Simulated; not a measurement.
# Levels of theory for the phonons of Li2TeH2O (built on the sites of a database entry of LiHO)

Which level is worth its cost for the vibrations of Li2TeH2O (built on the sites of a database entry of LiHO)?

Calculated with an electronic-structure code; DFT PBEsol, scalar-relativistic, plane waves, PAW, in the first sound run; inputs show where later runs differ.

Most raw output is cut from this account.

The structure was built from a prototype and need not be the compound's stable phase.

### 1. The starting structure

The structure is tetragonal, space group P4mm (No. 99). Conventional cell: a = 3.940 Å, b = 3.940 Å, c = 4.816 Å, α = 90.00°, β = 90.00°, γ = 90.00°. Nearest to Li lie 2 O at 2.18 Å and 2 Te at 2.18 Å. Nearest to H lie 1 O at 1.03 Å. Nearest to H lie 1 Te at 1.03 Å. O has 1 H at 1.03 Å and 4 Li at 2.18 Å nearest. Nearest to Te lie 1 H at 1.03 Å and 4 Li at 2.18 Å. Farther neighbours and most contacts between anions are not listed.

### 2. Rough relaxation

A rough relaxation comes first, because large forces or stress need no tight tolerances yet.

input.yaml

```yaml
crystal:
  lattice:
    - [3.94012, 0.0, 0.0]
    - [0.0, 3.94012, 0.0]
    - [0.0, 0.0, 4.8157]
  atoms:
    - { symbol: Li, position: [0.0, 0.0, 0.0] }
    - { symbol: Li, position: [0.5, 0.5, 0.0] }
    - { symbol: H, position: [0.0, 0.5, 0.4072] }
    - { symbol: H, position: [0.5, 0.0, 0.5928] }
    - { symbol: O, position: [0.0, 0.5, 0.1941] }
    - { symbol: Te, position: [0.5, 0.0, 0.8059] }
kpoints:
  mp_grid: { grid: [6, 6, 4] }
hamiltonian:
  xc: pbesol
scf:
  occupations: { method: gaussian, width: 0.1 }
output:
  forces: true
  stress: true
  eigenvalues: true
relax:
  adjacent_minimum: "off"
  f_tol: 0.05
  max_steps: 80
  cell: { stress_tol: 0.5 }
```

On the command line:

```bash
> dft run input.yaml --threads 8 --pin off --max-ram 14336MiB --backend cpu --events-out ev --progress --plain --runs-dir out
```

Wall time 10 s (8 threads of Arm Neoverse V2, shared host); peak memory 0.5 GiB.

The steps of the relaxation:

| step | energy less that of the first step (eV) | largest force component (eV/Å) | pressure (GPa) | volume (Å³) |
| --- | --- | --- | --- | --- |
| 1 | 0.0000 | 50.9447 | 51.75 | 74.76 |
| 2 | -8.4475 | 11.0299 | 24.81 | 76.99 |
| 3 | -10.4987 | 5.6447 | 12.61 | 83.99 |
| 4 | -11.7548 | 1.9874 | 3.91 | 87.66 |
| 5 | -11.9863 | 0.8407 | 1.04 | 85.80 |
| 6 | -12.0566 | 0.6959 | 0.45 | 84.21 |
| 7 | -12.1213 | 0.5900 | 0.19 | 82.23 |
| 8 | -12.1682 | 0.4839 | 0.46 | 79.47 |
| 9 | -12.1919 | 0.1245 | -0.38 | 78.61 |
| 10 | -12.1962 | 0.0414 | -0.12 | 77.83 |
| 11* | -12.2154 | 0.0493 | 0.08 | 77.83 |

Relaxation steps marked * repeat the geometry before them on a plane-wave basis chosen anew for their cell, so energy and pressure can jump there.

Forces are held to the 8 operations that the run works with; a distortion that breaks them can't arise in this run.

| conventional cell, symmetrised | before | after | change |
| --- | --- | --- | --- |
| a (Å) | 3.940 | 4.188 | +6.3 % |
| b (Å) | 3.940 | 4.188 | +6.3 % |
| c (Å) | 4.816 | 4.438 | -7.8 % |
| volume (Å³/atom) | 12.46 | 12.97 | +4.1 % |

The atoms that moved most (Å, as changes of fractional coordinates times the final cell):

| atom | dx | dy | dz | length |
| --- | --- | --- | --- | --- |
| H4 | 0.000 | 0.000 | -1.092 | 1.092 |
| Li1 | 0.000 | 0.000 | 0.604 | 0.604 |
| Li2 | 0.000 | 0.000 | 0.604 | 0.604 |
| Te6 | 0.000 | 0.000 | -0.358 | 0.358 |
| H3 | 0.000 | 0.000 | 0.140 | 0.140 |
| O5 | 0.000 | 0.000 | 0.102 | 0.102 |

Final coordinates:

```cif
data_structure
_symmetry_space_group_name_H-M 'P 1'
_symmetry_Int_Tables_number 1
_cell_length_a 4.1877
_cell_length_b 4.1877
_cell_length_c 4.4382
_cell_angle_alpha 90.000
_cell_angle_beta 90.000
_cell_angle_gamma 90.000
_cell_volume 77.83
loop_
_atom_site_label
_atom_site_type_symbol
_atom_site_fract_x
_atom_site_fract_y
_atom_site_fract_z
_atom_site_occupancy
Li1 Li 0.00000 0.00000 0.13611 1
Li2 Li 0.50000 0.50000 0.13611 1
H3 H 0.00000 0.50000 0.43863 1
H4 H 0.50000 0.00000 0.34667 1
O5 O 0.00000 0.50000 0.21717 1
Te6 Te 0.50000 0.00000 0.72531 1
```

A gap read on the k-mesh alone can miss the band edges.

This step gave:

- pressure: 0.08481 GPa
- volume per atom: 12.97 Å³
- gap on the k-mesh: 0.08692 eV
- direct gap on mesh: 0.5864 eV

In this step the volume went from 12.46 to 12.97 Å³/atom.

### 3. Relaxation

Harmonic phonons are second derivatives at a point where the forces vanish, and they are wanted at zero stress, so atoms and cell are relaxed first.

input.yaml

```yaml
crystal:
  lattice:
    - [4.1877173556, 0.0, 0.0]
    - [0.0, 4.1877173556, 0.0]
    - [0.0, 0.0, 4.4382018617]
  atoms:
    - { symbol: Li, position: [0.0, 0.0, 0.1361133028] }
    - { symbol: Li, position: [0.5, 0.5, 0.1361133028] }
    - { symbol: H, position: [0.0, 0.5, 0.4386327558] }
    - { symbol: H, position: [0.5, 0.0, 0.3466688756] }
    - { symbol: O, position: [0.0, 0.5, 0.2171665273] }
    - { symbol: Te, position: [0.5, 0.0, 0.7253052357] }
kpoints:
  mp_grid: { grid: [8, 8, 8] }
hamiltonian:
  xc: pbesol
scf:
  occupations: { method: gaussian, width: 0.01 }
output:
  forces: true
  stress: true
  eigenvalues: true
relax:
  adjacent_minimum: "off"
  f_tol: 0.005
  max_steps: 80
  cell: { stress_tol: 0.05 }
```

It took 20 s on 8 threads; peak memory 0.58 GiB; 2.4 min of CPU time.

Step by step:

| step | energy less that of the first step (eV) | largest force component (eV/Å) | pressure (GPa) | volume (Å³) |
| --- | --- | --- | --- | --- |
| 1 | 0.0000 | 0.0533 | 0.04 | 77.83 |
| 2 | -0.0057 | 0.0645 | 0.19 | 77.11 |
| 3 | -0.0067 | 0.1223 | 0.36 | 76.71 |
| 4 | -0.0013 | 0.3900 | -0.53 | 76.77 |
| 5 | -0.0088 | 0.0147 | 0.03 | 77.08 |
| 6 | -0.0093 | 0.0091 | 0.01 | 77.19 |
| 7 | -0.0093 | 0.0013 | 0.00 | 77.18 |
| 8* | -0.0096 | 0.0010 | 0.00 | 77.18 |
| 9 | -0.0097 | 0.0016 | 0.00 | 77.14 |
| 10* | -0.0097 | 0.0016 | 0.00 | 77.14 |

Relaxation steps marked * repeat the geometry before them on a plane-wave basis chosen anew for their cell, so energy and pressure can jump there. Relaxation step 4 was tried and not accepted.

The run keeps the 8 symmetry operations that it works with, so distortions that break them were not tested.

| conventional cell, symmetrised | before | after | change |
| --- | --- | --- | --- |
| a (Å) | 4.188 | 4.243 | +1.3 % |
| b (Å) | 4.188 | 4.243 | +1.3 % |
| c (Å) | 4.438 | 4.284 | -3.5 % |
| volume (Å³/atom) | 12.97 | 12.86 | -0.9 % |

The atoms that moved most (Å, as changes of fractional coordinates times the final cell):

| atom | dx | dy | dz | length |
| --- | --- | --- | --- | --- |
| H4 | 0.000 | 0.000 | -0.099 | 0.099 |
| Li1 | 0.000 | 0.000 | 0.044 | 0.044 |
| Li2 | 0.000 | 0.000 | 0.044 | 0.044 |
| H3 | 0.000 | 0.000 | 0.039 | 0.039 |
| Te6 | 0.000 | 0.000 | -0.033 | 0.033 |
| O5 | 0.000 | 0.000 | 0.006 | 0.006 |

Numbers from this step:

```yaml
pressure: 0.003727 GPa
gap_on_the_k_mesh: 0.1826 eV
volume_per_atom: 12.86 Å³
direct_gap_on_mesh: 0.6142 eV
```

In this step the volume went from 12.97 to 12.86 Å³/atom.

### 4. Tight relaxation

Phonons need a cell at rest on their own settings, so the relaxation is repeated with tight tolerances on forces and stress on the k mesh and occupations of the first response run.

input.yaml, the sections that differ from step 3:

```yaml
crystal:
  lattice:
    - [4.243493354, 0.0, 0.0]
    - [0.0, 4.243493354, 0.0]
    - [0.0, 0.0, 4.2836378699]
  atoms:
    - { symbol: Li, position: [0.0, 0.0, 0.1462740009] }
    - { symbol: Li, position: [0.5, 0.5, 0.1462740009] }
    - { symbol: H, position: [0.0, 0.5, 0.4477119538] }
    - { symbol: H, position: [0.5, 0.0, 0.3236028394] }
    - { symbol: O, position: [0.0, 0.5, 0.2185877756] }
    - { symbol: Te, position: [0.5, 0.0, 0.7175494293] }
relax:
  adjacent_minimum: "off"
  f_tol: 0.001
  max_steps: 60
  cell: { stress_tol: 0.01 }
# kpoints, hamiltonian, scf, output: as in step 3
```

It took 12 s on 8 threads; peak memory 0.58 GiB.

Little changed from the start: no atom moved by 0.005 Å and no cell edge by 0.1 %.

This step gave:

```yaml
pressure: 0.001097 GPa
gap_on_the_k_mesh: 0.1849 eV
volume_per_atom: 12.85 Å³
direct_gap_on_mesh: 0.6147 eV
```

The largest force component left is 0.63 meV/Å and the pressure is 0.001 GPa, within the tolerances set. The cell now holds 12.85 Å³/atom.

### 5. Phonons at this level, cutoff 420 eV, occupations Gaussian

Phonons at the base level, against which the other rungs are read.

input.yaml

```yaml
crystal:
  lattice:
    - [4.2447660371, 0.0, 0.0]
    - [0.0, 4.2447660371, 0.0]
    - [0.0, 0.0, 4.2805580413]
  atoms:
    - { symbol: Li, position: [0.0, 0.0, 0.1464530535] }
    - { symbol: Li, position: [0.5, 0.5, 0.1464530535] }
    - { symbol: H, position: [0.0, 0.5, 0.4478790027] }
    - { symbol: H, position: [0.5, 0.0, 0.3231726049] }
    - { symbol: O, position: [0.0, 0.5, 0.2185862524] }
    - { symbol: Te, position: [0.5, 0.0, 0.717456033] }
kpoints:
  mp_grid: { grid: [8, 8, 8] }
hamiltonian:
  xc: pbesol
scf:
  occupations: { method: gaussian, width: 0.01 }
output:
  eigenvalues: true
phonons:
  method: dfpt
```

The job ended after 30 s (8 threads; peak memory 0.91 GiB).

Numbers from this step:

| Quantity | Value |
| --- | --- |
| sum-rule residual before enforcement | 2.75e-4 eV/Å² |
| point group | 4mm |
| highest optical mode at the zone centre (no LO-TO term) | 3564 cm⁻¹ |
| lowest optical zone-centre mode | -311.7 cm⁻¹ |

Without the LO-TO term. Patterns of degenerate modes are one choice out of their space. Modes at Γ, with each element's share of the kinetic energy (negative means imaginary):

| mode | frequency (cm⁻¹) | symmetry | Li % | H % | O % | Te % |
| --- | --- | --- | --- | --- | --- | --- |
| 1 | -311.7 | E | 3 | 87 | 5 | 5 |
| 2 | -311.7 | E | 3 | 87 | 5 | 5 |
| 3 | 0.0 | acoustic | 9 | 1 | 10 | 80 |
| 4 | 0.0 | acoustic | 9 | 1 | 10 | 80 |
| 5 | 0.0 | acoustic | 9 | 1 | 10 | 80 |
| 6 | 156.3 | E | 80 | 10 | 3 | 8 |
| 7 | 156.3 | E | 80 | 10 | 3 | 8 |
| 8 | 157.1 | A1 | 53 | 2 | 27 | 19 |
| 9 | 188.8 | B1 | 100 | 0 | 0 | 0 |
| 10 | 203.4 | E | 11 | 6 | 78 | 5 |
| 11 | 203.4 | E | 11 | 6 | 78 | 5 |
| 12 | 293.1 | A1 | 38 | 3 | 58 | 1 |
| 13 | 368.7 | E | 96 | 1 | 1 | 2 |
| 14 | 368.7 | E | 96 | 1 | 1 | 2 |
| 15 | 680.1 | E | 2 | 94 | 4 | 0 |
| 16 | 680.1 | E | 2 | 94 | 4 | 0 |
| 17 | 1819.1 | A1 | 0 | 99 | 0 | 1 |
| 18 | 3564.0 | A1 | 0 | 94 | 6 | 0 |

Displacements in mode 1 (-311.7 cm⁻¹), the largest set to 1:
```
Li1  0.02  0.00  0.00
Li2  0.07  0.00  0.00
H3   0.15  0.00  0.00
H4   1.00  0.00  0.00
O5   0.06  0.00  0.00
Te6 -0.02  0.00  0.00
```

Displacements in mode 12 (293.1 cm⁻¹), the largest set to 1:
```
Li1  0.00  0.00 -0.87
Li2  0.00  0.00 -0.87
H3   0.00  0.00  0.97
H4   0.00  0.00  0.03
O5   0.00  0.00  1.00
Te6  0.00  0.00 -0.04
```

Acoustic zeros apart, the lowest mode solved is imaginary, 311.7i cm⁻¹, so the energy falls along it.

### 6. Relaxation at the next level, cutoff 420 eV, level LDA, PAW

LDA is the simplest rung. It overbinds, so a smaller cell is to be expected. The cell is relaxed at this level first, starting from the base cell; the level goes from PBEsol, PAW to LDA, PAW.

This step: DFT LDA, scalar-relativistic, plane waves, PAW.

Changes to input.yaml since step 5:

```diff
@@ -15,3 +15,3 @@
 hamiltonian:
-  xc: pbesol
+  xc: lda
 scf:
@@ -19,4 +19,9 @@
 output:
+  forces: true
+  stress: true
   eigenvalues: true
-phonons:
-  method: dfpt
+relax:
+  adjacent_minimum: "off"
+  f_tol: 0.001
+  max_steps: 60
+  cell: { stress_tol: 0.01 }
```

The job ended after 23 s (8 threads; peak memory 0.57 GiB).

Step by step:

| step | energy less that of the first step (eV) | largest force component (eV/Å) | pressure (GPa) | volume (Å³) |
| --- | --- | --- | --- | --- |
| 1 | 0.0000 | 0.0610 | -1.77 | 77.13 |
| 2 | -0.0282 | 0.0866 | 0.19 | 72.82 |
| 3 | -0.0311 | 0.0509 | -0.09 | 73.26 |
| 4 | -0.0323 | 0.0209 | 0.00 | 73.05 |
| 5 | -0.0325 | 0.0065 | 0.01 | 72.98 |
| 6 | -0.0325 | 0.0017 | 0.00 | 72.99 |
| 7 | -0.0324 | 0.0028 | 0.00 | 73.01 |
| 8 | -0.0324 | 0.0004 | 0.00 | 73.01 |
| 9* | -0.0259 | 0.0026 | -0.12 | 73.01 |
| 10 | -0.0266 | 0.0039 | 0.01 | 72.75 |
| 11 | -0.0265 | 0.0013 | 0.00 | 72.75 |
| 12 | -0.0265 | 0.0001 | 0.00 | 72.75 |
| 13* | -0.0260 | 0.0002 | -0.01 | 72.75 |

Relaxation steps marked * repeat the geometry before them on a plane-wave basis chosen anew for their cell, so energy and pressure can jump there.

The run keeps the 8 symmetry operations that it works with, so distortions that break them were not tested.

| conventional cell, symmetrised | before | after | change |
| --- | --- | --- | --- |
| a (Å) | 4.245 | 4.149 | -2.3 % |
| b (Å) | 4.245 | 4.149 | -2.3 % |
| c (Å) | 4.281 | 4.227 | -1.3 % |
| volume (Å³/atom) | 12.85 | 12.13 | -5.7 % |

The atoms that moved most (Å, as changes of fractional coordinates times the final cell):

| atom | dx | dy | dz | length |
| --- | --- | --- | --- | --- |
| H4 | 0.000 | 0.000 | -0.022 | 0.022 |
| H3 | 0.000 | 0.000 | 0.018 | 0.018 |

The relaxed structure:

```xyz
6
Lattice="4.1487 0.0000 0.0000 0.0000 4.1487 0.0000 0.0000 0.0000 4.2270" Properties=species:S:1:pos:R:3 pbc="T T T"
Li    0.0000    0.0000    0.6194
Li    2.0743    2.0743    0.6194
H     0.0000    2.0743    1.9113
H     2.0743    0.0000    1.3440
O     0.0000    2.0743    0.9283
Te    2.0743    0.0000    3.0316
```

This step gave:

- pressure: -0.005167 GPa
- volume per atom: 12.13 Å³
- gap on the k-mesh: 0 eV

The volume is 12.13 Å³/atom, -5.7 % against the base level.

The cell shrank by 5.7 % in volume. First to last step the energy falls by 0.026 eV, across changes of basis; the largest move, 0.022 Å, is that of H4.

### 7. Phonons at this level, cutoff 420 eV, occupations Gaussian (run 2)

Phonons at this level's own cell.

input.yaml

```yaml
crystal:
  lattice:
    - [4.1486814596, 0.0, 0.0]
    - [0.0, 4.1486814596, 0.0]
    - [0.0, 0.0, 4.2269855334]
  atoms:
    - { symbol: Li, position: [0.0, 0.0, 0.1465374877] }
    - { symbol: Li, position: [0.5, 0.5, 0.1465374877] }
    - { symbol: H, position: [0.0, 0.5, 0.4521557353] }
    - { symbol: H, position: [0.5, 0.0, 0.3179573157] }
    - { symbol: O, position: [0.0, 0.5, 0.2196014131] }
    - { symbol: Te, position: [0.5, 0.0, 0.7172105605] }
kpoints:
  mp_grid: { grid: [8, 8, 8] }
hamiltonian:
  xc: lda
scf:
  occupations: { method: gaussian, width: 0.01 }
output:
  eigenvalues: true
phonons:
  method: dfpt
```

Elapsed: 31 s, on 8 threads; peak memory 0.87 GiB; 3.7 min of CPU time.

Without the LO-TO term. Patterns of degenerate modes are one choice out of their space. The modes at Γ (shares of kinetic energy by element, %) (negative means imaginary):

| mode | frequency (cm⁻¹) | symmetry | Li % | H % | O % | Te % |
| --- | --- | --- | --- | --- | --- | --- |
| 1 | -324.9 | E | 4 | 86 | 5 | 5 |
| 2 | -324.9 | E | 4 | 86 | 5 | 5 |
| 3 | 0.0 | acoustic | 9 | 1 | 10 | 80 |
| 4 | 0.0 | acoustic | 9 | 1 | 10 | 80 |
| 5 | 0.0 | acoustic | 9 | 1 | 10 | 80 |
| 6 | 171.5 | A1 | 51 | 2 | 28 | 19 |
| 7 | 177.0 | E | 60 | 15 | 15 | 11 |
| 8 | 177.0 | E | 60 | 15 | 15 | 11 |
| 9 | 197.6 | B1 | 100 | 0 | 0 | 0 |
| 10 | 236.5 | E | 30 | 2 | 66 | 2 |
| 11 | 236.5 | E | 30 | 2 | 66 | 2 |
| 12 | 304.3 | A1 | 40 | 3 | 56 | 1 |
| 13 | 382.6 | E | 96 | 1 | 1 | 2 |
| 14 | 382.6 | E | 96 | 1 | 1 | 2 |
| 15 | 680.7 | E | 2 | 94 | 3 | 0 |
| 16 | 680.7 | E | 2 | 94 | 3 | 0 |
| 17 | 1788.3 | A1 | 0 | 99 | 0 | 1 |
| 18 | 3541.0 | A1 | 0 | 94 | 6 | 0 |

The highest optical mode at the zone centre (no LO-TO term) is 3541.0 cm⁻¹, -22.9 cm⁻¹ against the base run, at a volume -5.7 % from the base. Acoustic zeros apart, the lowest mode solved is imaginary, 324.9i cm⁻¹, so the energy falls along it.

### 8. Relaxation at the next level, cutoff 420 eV, level PBE, PAW

PBE is the common GGA; it tends to give cells a little large. The cell is relaxed at this level first, starting from the base cell; the level goes from PBEsol, PAW to PBE, PAW.

This step: DFT PBE, scalar-relativistic, plane waves, PAW.

input.yaml

```yaml
crystal:
  lattice:
    - [4.2447660371, 0.0, 0.0]
    - [0.0, 4.2447660371, 0.0]
    - [0.0, 0.0, 4.2805580413]
  atoms:
    - { symbol: Li, position: [0.0, 0.0, 0.1464530535] }
    - { symbol: Li, position: [0.5, 0.5, 0.1464530535] }
    - { symbol: H, position: [0.0, 0.5, 0.4478790027] }
    - { symbol: H, position: [0.5, 0.0, 0.3231726049] }
    - { symbol: O, position: [0.0, 0.5, 0.2185862524] }
    - { symbol: Te, position: [0.5, 0.0, 0.717456033] }
kpoints:
  mp_grid: { grid: [8, 8, 8] }
hamiltonian:
  xc: pbe
scf:
  occupations: { method: gaussian, width: 0.01 }
output:
  forces: true
  stress: true
  eigenvalues: true
relax:
  adjacent_minimum: "off"
  f_tol: 0.001
  max_steps: 60
  cell: { stress_tol: 0.01 }
```

Run time: 34 s. Hardware: 8 threads; peak memory 0.58 GiB.

Relaxation path:

| step | energy less that of the first step (eV) | largest force component (eV/Å) | pressure (GPa) | volume (Å³) |
| --- | --- | --- | --- | --- |
| 1 | 0.0000 | 0.1731 | 1.53 | 77.13 |
| 2 | -0.0135 | 0.1222 | -0.05 | 82.04 |
| 3 | -0.0169 | 0.1076 | -0.15 | 81.90 |
| 4 | -0.0188 | 0.0413 | -0.04 | 81.71 |
| 5 | -0.0197 | 0.0427 | 0.01 | 81.77 |
| 6 | -0.0199 | 0.0154 | 0.01 | 82.00 |
| 7 | -0.0199 | 0.0898 | -0.05 | 82.12 |
| 8 | -0.0199 | 0.0011 | 0.00 | 82.16 |
| 9 | -0.0199 | 0.0004 | 0.00 | 82.18 |
| 10* | -0.0297 | 0.0056 | 0.16 | 82.18 |
| 11 | -0.0293 | 0.0115 | 0.01 | 82.84 |
| 12 | -0.0291 | 0.0097 | 0.02 | 82.98 |
| 13 | -0.0292 | 0.0054 | 0.00 | 82.94 |
| 14 | -0.0292 | 0.0005 | 0.00 | 82.96 |
| 15 | -0.0292 | 0.0015 | 0.00 | 82.96 |
| 16 | -0.0292 | 0.0005 | 0.00 | 82.96 |
| 17* | -0.0303 | 0.0003 | 0.01 | 82.96 |
| 18 | -0.0302 | 0.0006 | 0.00 | 83.02 |
| 19* | -0.0303 | 0.0005 | 0.00 | 83.02 |

Relaxation steps marked * repeat the geometry before them on a plane-wave basis chosen anew for their cell, so energy and pressure can jump there. Relaxation step 12 was tried and not accepted.

The run keeps the 8 symmetry operations that it works with, so distortions that break them were not tested.

| conventional cell, symmetrised | before | after | change |
| --- | --- | --- | --- |
| a (Å) | 4.245 | 4.294 | +1.2 % |
| b (Å) | 4.245 | 4.294 | +1.2 % |
| c (Å) | 4.281 | 4.502 | +5.2 % |
| volume (Å³/atom) | 12.85 | 13.84 | +7.6 % |

The atoms that moved most (Å, as changes of fractional coordinates times the final cell):

| atom | dx | dy | dz | length |
| --- | --- | --- | --- | --- |
| H4 | 0.000 | 0.000 | 0.162 | 0.162 |
| Li1 | 0.000 | 0.000 | -0.074 | 0.074 |
| Li2 | 0.000 | 0.000 | -0.074 | 0.074 |
| H3 | 0.000 | 0.000 | -0.068 | 0.068 |
| Te6 | 0.000 | 0.000 | 0.066 | 0.066 |
| O5 | 0.000 | 0.000 | -0.013 | 0.013 |

Final coordinates:

```xyz
6
Lattice="4.2945 0.0000 0.0000 0.0000 4.2945 0.0000 0.0000 0.0000 4.5016" Properties=species:S:1:pos:R:3 pbc="T T T"
Li    0.0000    0.0000    0.5856
Li    2.1472    2.1472    0.5856
H     0.0000    2.1472    1.9483
H     2.1472    0.0000    1.6171
O     0.0000    2.1472    0.9708
Te    2.1472    0.0000    3.2960
```

The volume is 13.84 Å³/atom, +7.6 % against the base level.

The cell grew by 7.6 % in volume. First to last step the energy falls by 0.030 eV, across changes of basis; the largest move, 0.16 Å, is that of H4.

### 9. Phonons at this level, cutoff 420 eV, occupations fixed

input.yaml

```yaml
crystal:
  lattice:
    - [4.294471196, 0.0, 0.0]
    - [0.0, 4.294471196, 0.0]
    - [0.0, 0.0, 4.5016296302]
  atoms:
    - { symbol: Li, position: [0.0, 0.0, 0.1300763782] }
    - { symbol: Li, position: [0.5, 0.5, 0.1300763782] }
    - { symbol: H, position: [0.0, 0.5, 0.4327928805] }
    - { symbol: H, position: [0.5, 0.0, 0.359227865] }
    - { symbol: O, position: [0.0, 0.5, 0.2156504969] }
    - { symbol: Te, position: [0.5, 0.0, 0.7321760011] }
kpoints:
  mp_grid: { grid: [8, 8, 8] }
hamiltonian:
  xc: pbe
scf:
  occupations: { method: fixed }
output:
  eigenvalues: true
phonons:
  method: dfpt
  dielectric: true
  rigid_motions: translations
```

Wall time 79 s (8 threads); peak memory 2.1 GiB; 9.4 min of CPU time.

The highest optical mode at the zone centre (no LO-TO term) is 3599.1 cm⁻¹, +35.1 cm⁻¹ against the base run, at a volume +7.6 % from the base. Acoustic zeros apart, the lowest mode solved is imaginary, 303.7i cm⁻¹, so the energy falls along it.

(Continued in part 2 of 2.)

[Logs are printed without paths, hosts, clocks, repeated set-up lines and the standing remarks that a program may print on its own settings, such as how far it seeks lower states.]

[Hosts, paths, dates, database ids (printed as entryN), source tags and the programs' standing remarks are cut or masked in the printed files.]
